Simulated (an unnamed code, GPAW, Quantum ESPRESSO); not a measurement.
# Simulated XPS, UPS and emission spectra of Se

Wanted: projected DOS of Se, weighted into photoemission and X-ray emission spectra, at several levels of theory.

Method: DFT, PBE, plane-wave PAW, default files, scalar-relativistic, in the first sound run; inputs show where later runs differ, in the unnamed code, Quantum ESPRESSO 7.5 and GPAW 26.7.0.

### Step 1. Set-up

It takes space group P3_121 (No. 152, trigonal). The conventional cell has a = 4.366 Å, b = 4.366 Å, c = 4.954 Å, α = 90.00°, β = 90.00°, γ = 120.00°. Nearest to Se lie 2 Se at 2.37 Å.

### Step 2. The base run

First the ground state, then the DOS by atom and shell, which the cross sections turn into spectra. The DOS is taken on a denser mesh than the density.

input.yaml

```yaml
crystal:
  lattice:
    - [4.3662, 0.0, 0.0]
    - [-2.1831, 3.781240118, 0.0]
    - [0.0, 0.0, 4.9536]
  atoms:
    - { symbol: Se, position: [0.7746, 0.7746, 0.0] }
    - { symbol: Se, position: [0.0, 0.2254, 0.6666666667] }
    - { symbol: Se, position: [0.2254, 0.0, 0.3333333333] }
kpoints:
  mp_grid: { grid: [6, 6, 6] }
  band_path:
    path:
      - [[0.0, 0.0, 0.0], [0.5, 0.0, 0.0], [0.333333, 0.333333, 0.0], [0.0, 0.0, 0.0], [0.0, 0.0, 0.5], [0.5, 0.0, 0.5], [0.333333, 0.333333, 0.5], [0.0, 0.0, 0.5]]
      - [[0.5, 0.0, 0.5], [0.5, 0.0, 0.0]]
      - [[0.333333, 0.333333, 0.5], [0.333333, 0.333333, 0.0]]
    npoints: 10
scf:
  occupations: { method: fermi_dirac, width: 0.02 }
  n_extra_bands: 10
hamiltonian:
  xc: pbe
  pseudopotentials: { kind: paw }
output:
  forces: true
  stress: true
  dos:
    projected: true
    de: 0.05
    e_range: [-30, 12]
    nscf_kmesh: { grid: [12, 12, 10] }
  fatbands: true
```

Launch:

```sh
dft run input.yaml --threads 2 --pin off --max-ram 6144MiB --backend cpu --events-out ev --progress --plain --runs-dir out
```

Numbers of over 12 decimals in the logs are rounded to 6 here.

What it wrote:

```text
scf.n_extra_bands = 10 over 24 filled bands (N_el = 48.0): the run solves 34 bands
Engine: dft, aarch64-unknown-linux-gnu
Pseudopotentials: kind: paw
Pseudopotential: Se, paw, valence charge 16, recommended cutoff 420 eV (normal), Se.paw
Functional definition: PBE
  parameter kappa = 0.804
  parameter beta = 0.066725
  exchange = pbe_x(kappa = kappa, mu = beta*pi^2/3)
  correlation = pbe_c(beta = beta)
Crystal: 3 atoms, lattice volume = 81.782 Å³
Basis set: ecut = 420 eV, 1583 PW (Γ), exchange–correlation on 60×60×72 points (8 copies of the dense FFT grid, shifted against one another)
Bands: 34, of which v1, the nominal top of the filled ones, is band 24 counted from 1 (23 counted from 0)
Symmetry: 6 space group operations
Space group: P3121 (ITA 152), of the structure as read, at distance tolerance 4.3e-5 Å
k-points: 34 of 216 (time reversal used)
Non-local potential: Se, projectors of the file, l = 0: 2, l = 1: 2, l = 2: 3, l = 3: 1
PAW form: soft (Blöchl's): semilocal exchange-correlation on the pseudo side does not see the compensation charge
PAW one-centre angular grid: Se, 590 points (default); XC on 64 Gauss nodes
Initial density: superposition of atomic densities (neutral atoms: chi_scale 0, normalization atom), corrected by the library's trained network
Initial wavefunctions: pseudopotential atomic-orbital guess
Functional: x = pbe(κ = 0.804, μ = 0.219515), c = pbe(β = 0.066725)
SCF iter   1: F=—  HF=-16407.198021 eV  |F-HF|=—  |Δ(HF+E_count)|=         —  Δρ=1.30e-3  dr2=8.39e-4  ethr=1.77e-3  ⟨swp⟩=6.2  Hψ=5172  notcnv=0  defer=1
preconditioner: auto → Resta (q_TF=auto, 2.496 Å⁻¹)  ε∞=2.7  [insulator: Δε(μ)=1.016 eV  Ē_g=13.307 eV  σ=0.020 eV  W_gap=1.00  n_scr=20 (ndim 8)  ℏωp=17.4 eV  f_vac=0.095  D(μ)=0.00/eV (n_scr^D=0)  ε∞_Penn≈2.7]
SCF iter   2: F=—  HF=-16407.198484 eV  |F-HF|=—  |Δ(HF+E_count)|=   4.63e-4  Δρ=7.92e-4  dr2=3.34e-4  ethr=1.75e-6  ⟨swp⟩=2.0  Hψ=2455  notcnv=0  defer=129
SCF iter   3: F=—  HF=-16407.198786 eV  |F-HF|=—  |Δ(HF+E_count)|=   3.02e-4  Δρ=3.06e-4  dr2=5.02e-5  ethr=6.95e-7  ⟨swp⟩=3.0  Hψ=2035  notcnv=0  defer=129
SCF iter   4: F=—  HF=-16407.198876 eV  |F-HF|=—  |Δ(HF+E_count)|=   8.99e-5  Δρ=6.10e-5  dr2=2.62e-6  ethr=1.05e-7  ⟨swp⟩=2.0  Hψ=1513  notcnv=0  defer=129
SCF iter   5: F=—  HF=-16407.198877 eV  |F-HF|=—  |Δ(HF+E_count)|=   1.02e-6  Δρ=1.27e-5  dr2=1.79e-7  ethr=5.45e-9  ⟨swp⟩=2.0  Hψ=1843  notcnv=0  defer=129
SCF iter   6: F=-16407.198877 eV  HF=-16407.198877 eV  |F-HF|=8.50e-9  |Δ(HF+E_count)|=   1.71e-7  Δρ=3.06e-6  dr2=9.07e-9  ethr=2.08e-10  ⟨swp⟩=8.1  Hψ=5408  notcnv=0
SCF 1 converged in 6 iterations: F = -16407.198877 eV  dr2 = 9.07e-9
  greatest PAW one-centre occupation: 1.000 electrons in one spin orbital (limit 2), on the Se atom at site 1 (counted from 0), in its partial waves of l = 2
NSCF: frozen V_eff on 93 k-points
NSCF: frozen V_eff on 162 k-points
SCF converged after 6 iterations
Free energy (F): -16407.198877 eV
Harris-Foulkes:  -16407.198877 eV  (|F-HF|=8.50e-9)
Internal energy: -16407.198877 eV  (E = F + TS)
E sigma→0 (E₀):  -16407.198877 eV
Fermi energy:    7.413463 eV
--- Per-component energies (eV) ---
  E_band       = -1226.180724
  E_kinetic    = 352.241651
  E_local      = -7739.577574  (includes V_loc(G=0)·N_el)
  E_nonlocal   = -1783.313517
  E_hartree    = 3792.006198
  E_xc         = -311.141389
  E_vxc        = -292.411967  (∫ρ·V_xc dr)
  E_paw        = -5735.837779  (= ΣΔE_a)
  E_vpaw       = 652.866223  (= ΣTr[D̂ρ^β])
  E_aug_tail   = -0.001813  (compensation charges beyond the density's cutoff)
  E_ewald      = -4981.574654
  E_smearing   = -0.000000  (= −TS)
  E_closure    = 0.000000  (closes the sum)
  Σ components = -16407.198877   (vs F -16407.198877, Δ=0.00e0)
--- Forces (eV/Å), atoms counted from 1 ---
  atom   1  Se    -0.20024658    -0.34683725    -0.00000000
  atom   2  Se    -0.20024658     0.34683725    -0.00000000
  atom   3  Se     0.40049316    -0.00000000     0.00000000
  max |Σ_I F_I| component: 9.25e-18 eV/Å
--- Stress (GPa, compression-positive) ---
        2.200159       0.000000      -0.000000
        0.000000       2.200159      -0.000000
       -0.000000       0.000000       3.947974
  P = ⅓ Tr σ = 2.7828 GPa (27.828 kbar)
--- Band table (eV; the first three rows and the last of 34) ---
  k-point 0: bands = [... 20 lower, 3.1274, 4.8405, 4.8405, 6.4745, 8.7741, 8.7741, 9.0498, 13.0559, ... 6 higher]
  k-point 1: bands = [... 20 lower, 3.2961, 4.8584, 5.1025, 6.2706, 8.5508, 8.5681, 8.8014, 13.6941, ... 6 higher]
  k-point 2: bands = [... 20 lower, 3.4590, 5.0427, 5.5315, 5.7964, 8.1713, 8.2838, 8.3753, 13.3828, ... 6 higher]
  k-point 33: bands = [... 20 lower, 1.9335, 5.8988, 6.6685, 6.6685, 7.9212, 9.6008, 9.6008, 13.5511, ... 6 higher]
```

It took 30 s on 2 threads of Arm Neoverse V1, shared host; peak memory 0.48 GiB.

The column dr2 measures how far the density is from self-consistency, as an energy; F and HF (Harris–Foulkes) agree once it is small.

This step gave:

```
free energy                                    : -16407.1989 eV
Fermi energy                                   : 7.413 eV
symmetry operations                            : 6
pressure                                       : 2.783 GPa
gap on the k-mesh                              : 1.024 eV
zero of energy                                 : valence-band maximum
share of occupied states in no projected shell : 0.0076 of the occupied states in the window
gap on the path                                : 1.024 eV
least direct gap on the path                   : 1.213 eV
valence top on path                            : 0 eV
```

The electronic bands at the labelled points (eV, zero at the valence-band maximum; v1 is the highest filled band, c1 the lowest empty one):

```tsv
point	v4	v3	v2	v1	c1	c2	c3	c4
Γ	-3.77	-2.06	-2.06	-0.42	1.88	1.88	2.15	6.16
halfway	-3.61	-2.06	-1.66	-0.81	1.87	1.99	2.78	5.95
M	-3.46	-2.91	-1.79	-1.01	1.92	2.32	4.10	5.27
halfway	-3.23	-2.88	-2.12	-1.37	2.33	2.86	3.88	5.68
K	-2.83	-2.83	-2.71	-1.65	3.05	3.05	3.71	5.88
halfway	-3.45	-2.20	-1.71	-1.03	2.09	2.24	2.85	5.80
Γ	-3.77	-2.06	-2.06	-0.42	1.88	1.88	2.15	6.16
halfway	-3.51	-1.96	-1.58	-0.85	1.45	1.52	1.69	6.74
A	-3.40	-1.56	-1.56	-1.14	1.20	1.20	1.27	6.27
halfway	-3.89	-1.73	-1.30	-1.00	1.61	1.97	2.55	6.46
L	-4.26	-1.94	-1.39	0.00	1.64	2.71	2.95	6.26
halfway	-4.64	-1.20	-1.17	-0.02	1.41	2.66	2.85	6.37
H	-4.96	-1.00	-0.23	-0.23	1.02	2.70	2.70	6.65
halfway	-4.14	-1.35	-1.17	-1.11	1.49	2.25	2.70	6.32
A	-3.40	-1.56	-1.56	-1.14	1.20	1.20	1.27	6.27
jump to L	-4.26	-1.94	-1.39	0.00	1.64	2.71	2.95	6.26
halfway	-3.72	-2.01	-1.83	-0.78	1.85	2.58	3.51	6.06
M	-3.46	-2.91	-1.79	-1.01	1.92	2.32	4.10	5.27
jump to H	-4.96	-1.00	-0.23	-0.23	1.02	2.70	2.70	6.65
halfway	-3.85	-2.42	-1.42	-0.59	2.23	3.13	3.16	6.76
K	-2.83	-2.83	-2.71	-1.65	3.05	3.05	3.71	5.88
```

Of the projections kept (Se s, Se p, not projected), the largest for each band there; the rest of the weight can lie on other orbitals:

```tsv
point	v4	v3	v2	v1	c1	c2	c3	c4
Γ	Se p 0.94	Se p 0.98	Se p 0.98	Se p 1.00	Se p 0.91	Se p 0.91	Se p 0.94	not projected 0.99
M	Se p 0.94	Se p 0.89	Se p 0.92	Se p 0.98	Se p 0.85	Se p 0.92	Se p 0.95	not projected 0.97
K	Se p 0.91	Se p 0.91	Se p 0.88	Se p 0.99	Se p 0.88	Se p 0.88	Se p 0.98	not projected 1.00
Γ	Se p 0.94	Se p 0.98	Se p 0.98	Se p 1.00	Se p 0.91	Se p 0.91	Se p 0.94	not projected 0.99
A	Se p 0.92	Se p 0.98	Se p 0.98	Se p 1.00	Se p 0.87	Se p 0.87	Se p 0.90	not projected 1.00
L	Se p 0.90	Se p 0.96	Se p 0.98	Se p 0.92	Se p 0.87	Se p 0.88	Se p 0.93	not projected 0.91
```

The electronic bands as a text plot (rows in eV, shown from -8.0 to 5.3 only):

```
    5.0 |                                                  +
    4.4 |
    3.9 |     ++++++++                                   +++    +
    3.3 |    +     + +++                               ++    ++++
    2.8 |   +    +++++++++           +++++++++++++    +++   ++ ++
    2.2 |++++++++++   ++++++++       +++         +++     +++ ++
    1.7 |++++++++         +++++++  +++++++++    +++++ ++++ +
    1.1 |                       ++++        ++++   +++      +
    0.6 |
    0.0 |                               *******       *     *
   -0.5 |****             *****       **    * ***      **   ***
   -1.1 |    *****     ***     *********  ************   *** * *
   -1.6 | ******* *********   *************       *********** * *
   -2.2 |*****   **   **********        **            ****   ***
   -2.7 |     *********                                   **   **
   -3.3 |     *****   *****    *****                **    **   *
   -3.9 |*****             *****    ****          **   ***   **
   -4.4 | *****         ***   **      ******    **    *     *
   -5.0 |   **************      *****      ******  *** ******  **
   -5.5 |                            ***    *******    **   ****
   -6.1 |                               ****          *
   -6.6 |
   -7.2 |
   -7.7 |
         Γ      M   K       Γ     A      L   H      A|L   M|H   K
```

The DOS has structure finer than the step of the table below, so its rows give means over 0.5 eV, whole bins alone (the curve runs from -17.3 to 8.40 eV). Peaks (eV: height): total -5.10: 4.33, -4.90: 4.46, -3.50: 4.51, -1.80: 4.32, 1.90: 4.49, 2.60: 4.02, 6.30: 5.31; Se 4p -5.10: 4.20, -4.90: 4.27, -3.50: 4.14, -1.80: 4.06, -0.80: 3.13, 1.90: 3.94, 2.60: 3.66; Se 4s -15.30: 2.61, -10.60: 1.80, -3.50: 0.327.

DOS against E, zero at the valence-band maximum; means over each step; values in states/eV/cell:

```tsv
E (eV)	total	Se 4p	Se 4s
-16.5	0	0	0
-16.0	0.0855	0.00527	0.0801
-15.5	1.66	0.168	1.49
-15.0	1.56	0.183	1.37
-14.5	0.971	0.124	0.845
-14.0	0.908	0.129	0.777
-13.5	0.798	0.115	0.680
-13.0	0.771	0.115	0.654
-12.5	0.877	0.136	0.739
-12.0	0.467	0.0732	0.392
-11.5	0.994	0.140	0.851
-11.0	1.12	0.158	0.959
-10.5	1.31	0.168	1.14
-10.0	0.416	0.0400	0.376
-9.5	0.0614	0.00395	0.0574
-9.0	0	0	0
-8.5	0	0	0
-8.0	0	0	0
-7.5	0	0	0
-7.0	0	0	0
-6.5	0	0	0
-6.0	0.214	0.210	0.00230
-5.5	1.53	1.48	0.0340
-5.0	3.71	3.57	0.114
-4.5	2.23	2.09	0.124
-4.0	1.53	1.41	0.114
-3.5	2.66	2.44	0.196
-3.0	0.350	0.319	0.0277
-2.5	1.25	1.16	0.0717
-2.0	2.82	2.67	0.114
-1.5	3.20	3.06	0.103
-1.0	2.53	2.45	0.0541
-0.5	1.65	1.57	0.0573
0.0	0.314	0.293	0.0165
0.5	0	0	0
1.0	0.0394	0.0342	0.00335
1.5	2.16	1.90	0.145
2.0	3.22	2.85	0.175
2.5	3.18	2.89	0.0946
3.0	2.16	1.99	0.0555
3.5	1.01	0.945	0.0205
4.0	0.217	0.205	0.00468
4.5	0	0	0
5.0	0.00100	3.5e-5	0
5.5	0.467	0.0215	7.4e-4
6.0	2.04	0.0981	0.00442
6.5	2.16	0.0801	0.00432
7.0	1.72	0.0381	0.00286
7.5	1.96	0.0373	0.00227
8.0	2.11	0.0421	0.00254
```

This run's widths, added to any smearing of the DOS itself: Gaussian 0.1 eV, Lorentzian 0.1 eV plus 0.03 an eV of depth. The intensity by binding energy, zero at the valence-band maximum; values in % of the maximum within 13 eV:

```tsv
binding energy (eV)	21.2 eV	40.8 eV	600 eV	1486.7 eV	9251.7 eV
-1	0.971	1.01	1.05	1.07	0.970
0	8.00	8.08	8.16	8.20	6.73
1	70.0	69.4	68.5	68.2	51.2
2	74.2	74.2	74.2	74.2	58.6
3	15.5	15.8	16.2	16.4	14.2
4	44.6	45.5	46.6	47.0	40.6
5	91.2	90.8	90.4	90.2	69.8
6	10.0	10.1	10.2	10.2	8.27
7	1.55	1.82	2.11	2.21	2.60
8	0.719	1.17	1.67	1.85	2.93
9	0.454	1.51	2.69	3.12	5.94
10	0.806	8.23	17.1	20.3	42.1
11	-	17.5	35.7	42.4	87.1
12	-	10.9	21.9	25.9	52.9
13	-	13.2	26.7	31.6	64.8
14	-	14.7	30.2	35.9	73.9
15	-	21.1	44.3	52.8	110
16	-	5.92	12.6	15.0	31.4
17	-	1.25	2.56	3.05	6.28
```

Maxima picked by a test of local sharpness, so broad peaks and shoulders can be missing; peaks within 0.45 eV of a curve's cut are left out. Valence peaks, by row:

```tsv
photon energy (eV)	binding energy (eV)	height (% of the maximum within 13 eV)	main shell	its share (%)
21.2	4.929	92.94	Se 4p	100
21.2	3.479	76.96	Se 4p	100
21.2	1.729	100	Se 4p	100
21.2	0.8289	78.17	Se 4p	100
40.8	15.23	23.01	Se 4s	80.05
40.8	12.43	13.73	Se 4s	73.49
40.8	10.68	19.9	Se 4s	76.18
40.8	4.929	92.73	Se 4p	98.08
40.8	3.479	78.44	Se 4p	96
40.8	1.729	100	Se 4p	97.84
40.8	0.8289	77.53	Se 4p	98.66
600	15.23	48.51	Se 4s	90.83
600	12.43	27.65	Se 4s	87.25
600	10.68	40.85	Se 4s	88.75
600	4.929	92.42	Se 4p	95.39
600	3.479	80.49	Se 4p	90.68
600	1.729	100	Se 4p	94.84
600	0.8289	76.62	Se 4p	96.76
1487	15.23	57.85	Se 4s	92.4
1487	12.43	32.76	Se 4s	89.36
1487	10.68	48.53	Se 4s	90.64
1487	4.929	92.31	Se 4p	94.4
1487	3.479	81.25	Se 4p	88.8
1487	1.729	100	Se 4p	93.74
1487	0.8289	76.29	Se 4p	96.05
9252	15.23	120.7	Se 4s	97.46
9252	12.43	66.86	Se 4s	96.37
9252	10.68	100	Se 4s	96.84
9252	4.879	72.2	Se 4p	83.42
9252	3.479	70.25	Se 4p	71.49
9252	1.729	79.03	Se 4p	82.56
9252	0.8289	57.64	Se 4p	88.49
```

Shapes are the site's partial DOS without matrix elements, which overweights lines from ligand s bands. Table of intensity by emission energy less the core level's binding energy, zero at the valence-band maximum; read off at these points; values in % of the unpolarised maximum:

```tsv
emission energy less the core level's binding energy (eV)	Se K-beta valence	Se K-beta valence, E along x	Se K-beta valence, E along y	Se K-beta valence, E along z	Se L3-N1
-17.0	3.67	3.50	3.50	4.02	20.6
-16.0	5.63	5.28	5.28	6.32	57.5
-15.0	7.76	6.78	6.78	9.71	99.5
-14.0	8.83	6.98	6.98	12.5	89.7
-13.0	9.47	7.32	7.32	13.8	80.8
-12.0	10.2	8.46	8.46	13.6	79.2
-11.0	10.9	10.0	10.0	12.6	86.1
-10.0	11.1	10.8	10.8	11.7	56.2
-9.0	12.5	12.2	12.2	13.0	20.9
-8.0	17.3	16.7	16.7	18.5	9.83
-7.0	29.3	27.8	27.8	32.3	6.65
-6.0	55.4	51.8	51.8	62.8	7.13
-5.0	86.2	82.6	82.6	93.4	12.0
-4.8	89.7	87.3	87.3	94.7	12.9
-4.0	93.7	98.6	98.6	83.8	14.8
-3.0	91.9	104	104	67.0	12.3
-2.0	99.3	114	114	69.2	11.5
-1.8	100.0	115	115	70.0	11.3
-1.0	90.0	103	103	64.4	8.71
0.0	55.8	64.0	64.0	39.4	4.60
1.0	28.5	32.6	32.6	20.2	1.99
```

Broadened DOS, unweighted empty DOS against E, zero at the valence-band maximum; read off at these points:

```tsv
E (eV)	broadened DOS, unweighted empty DOS (states/eV/cell)
0.500	2.9e-4
0.750	0.00905
1.000	0.141
1.250	0.795
1.500	2.15
1.750	3.19
1.846	3.30
2.000	3.18
2.250	2.95
2.500	3.08
2.750	2.82
3.000	2.19
3.250	1.51
3.500	1.03
3.750	0.633
4.000	0.257
4.250	0.0498
4.500	0.00440
4.750	8.5e-4
5.000	0.0184
5.250	0.138
5.500	0.532
5.750	1.21
6.000	2.04
6.250	2.64
6.500	2.08
6.750	1.48
7.000	1.69
7.250	1.86
7.500	1.99
```

Recipe: projected DOS times atomic cross section and asymmetry factor (unpolarised light, 54.7° from the beam), occupied states only, Fermi edge at 300 K, a Lorentzian width of 0.1 eV growing by 0.03 eV per eV of binding energy, and a resolution of 0.1 eV. Curves are cut 10 eV under the photon energy, above any shell that the free atom's threshold puts out of reach, or at the lower edge of the window: 10.2 eV at 21.2 eV, 17.3 eV at 40.8 eV, 17.3 eV at 600 eV, 17.3 eV at 1486.7 eV and 17.3 eV at 9251.7 eV. Matrix elements of the solid and inelastic losses aren't modelled, nor non-dipole terms, which matter above 3 keV.

Share of each shell in the spectrum's area (%), by photon energy:

```tsv
shell	21.2 eV	40.8 eV	600 eV	1486.7 eV	9251.7 eV
Se 4s	0.0	19.5	37.4	42.3	69.9
Se 4p	100.0	80.5	62.6	57.7	30.1
```

Cross sections used, in Mb an electron:

```tsv
shell	21.2 eV	40.8 eV	600 eV	1486.7 eV	9251.7 eV
Se 4s	-	0.075	0.0052	0.0011	2.4e-5
Se 4p	2.0	0.14	0.0041	6.9e-4	4.9e-6
```

At this level the gap is 1.02 eV on the path.

[end of part 1 of 7]

[Logs are printed without paths, hosts, clocks, repeated set-up lines and the standing remarks that a program may print on its own settings, such as how far it seeks lower states.]

[Hosts, paths, dates, database ids (printed as entryN), source tags and the programs' standing remarks are cut or masked in the printed files.]

[Maps of the electrostatic potential energy from the unnamed code leave out the sawtooth potential of an applied field or a dipole correction, so their vacuum need not be flat; work functions include it.]

[Peak lists hold at most the 14 tallest peaks of each spectrum; further lines can be left out.]
